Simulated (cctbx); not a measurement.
## Accept or mend?

Cell a = 9.0530 Å, b = 2.6250 Å, c = 5.2150 Å, α = 90.00°, β = 105.47°, γ = 90.00°; space group C2/m (no. 12).

Simulated single-crystal data (cctbx): Mo Kα, λ = 0.71073 Å, to d = 0.6 Å, 80 % of the full sphere, strongest reflection 40000 counts, noise from counting, a 4 % proportional error and a noise floor of 4 counts (s.d.); no absorption.

An anisotropic refinement with weights 1/σ² prints:

```text
Rint 0.028, 333 unique reflections to 0.60 A
cycle     R1     wR2    GooF  max shift (A)
   1  0.0335  0.1018   2.449   0.00047
   2  0.0240  0.0689   1.657   0.00000
final R1 0.0240 wR2 0.0689 GooF 1.657  parameters 18  data/parameter 18.5
atom        x        y        z      Ueq    occ   su(xyz)  su(Uiso or U11)
Cu1    0.83817  0.00000  0.91163   0.0120  1.000  0.00010  0.0002
Cu2    0.64291  0.50000  0.55754   0.0121  1.000  0.00011  0.0002
Co1    0.50809  0.00000  0.77038   0.0104  1.000  0.00011  0.0003
difference map: max 1.95 min -0.80 rms 0.31
Q1    0.0059  0.5000  0.2620    4    2.00  0.18 A from Co1
Q2    0.2284  0.5000  0.1413    4    0.72  1.44 A from Cu1
Q3    0.1715  0.0000  0.8235    4    0.69  1.34 A from Cu2
Q4    0.2244  0.0000  0.3338    4    0.68  1.25 A from Cu1
Q5    0.2516  0.0000  0.1862    4    0.61  0.84 A from Cu1
Q6    0.1500  0.0000  0.5538    4    0.60  0.07 A from Cu2
```

Q: Accept it or mend it, and why?

Mend it. The fault: wrong element: Co1 is Ni. Against the right model at the same level, R1 goes from 0.0157 to 0.0240 and GooF from 0.97 to 1.66 and the top difference peak, 2.0 e/Å³, lies on Co1. Co1 has 1 electron too few and its U shrinks to make up, as expected (near an absorption edge f′ can widen the mismatch well beyond the difference in Z).

The compound is Cu2Ni. The right model at the same level gives:

```text
Rint 0.028, 333 unique reflections to 0.60 A
cycle     R1     wR2    GooF  max shift (A)
   1  0.0158  0.0406   0.975   0.00004
   2  0.0157  0.0402   0.968   0.00000
final R1 0.0157 wR2 0.0402 GooF 0.968  parameters 18  data/parameter 18.5
atom        x        y        z      Ueq    occ   su(xyz)  su(Uiso or U11)
Cu1    0.83818  0.00000  0.91173   0.0118  1.000  0.00006  0.0001
Cu2    0.64294  0.50000  0.55750   0.0119  1.000  0.00006  0.0001
Ni1    0.50806  0.00000  0.77036   0.0118  1.000  0.00007  0.0001
difference map: max 0.76 min -0.73 rms 0.21
Q1    0.2227  0.5000  0.1446    4    0.77  1.42 A from Cu1
Q2    0.1725  0.0000  0.8262    4    0.65  1.35 A from Cu2
Q3    0.1354  0.5000  0.4491    4    0.65  1.42 A from Cu2
Q4    0.2242  0.0000  0.3337    4    0.60  1.25 A from Cu1
Q5    0.0965  0.3702  0.5399    8    0.59  1.05 A from Cu2
Q6    0.2506  0.0000  0.1753    4    0.59  0.81 A from Cu1
```

The model was made for the exercise: a known structure type with other elements put in, its volume estimated, not relaxed; displacement parameters are assumed.

Measured cost of the runs behind these results (cctbx, Cu2Ni), all on 1 thread of Intel Xeon Platinum 8259CL at 2.50GHz (Skylake/Cascade Lake), shared host:

| run | wall time |
| --- | --- |
| refinement | 0.4 s |
| refinement (altered settings) | 0.39 s |

[Middle refinement cycles are left out of these outputs.]

[Logs are printed without paths, hosts, clocks, repeated set-up lines and the standing remarks that a program may print on its own settings, such as how far it seeks lower states.]
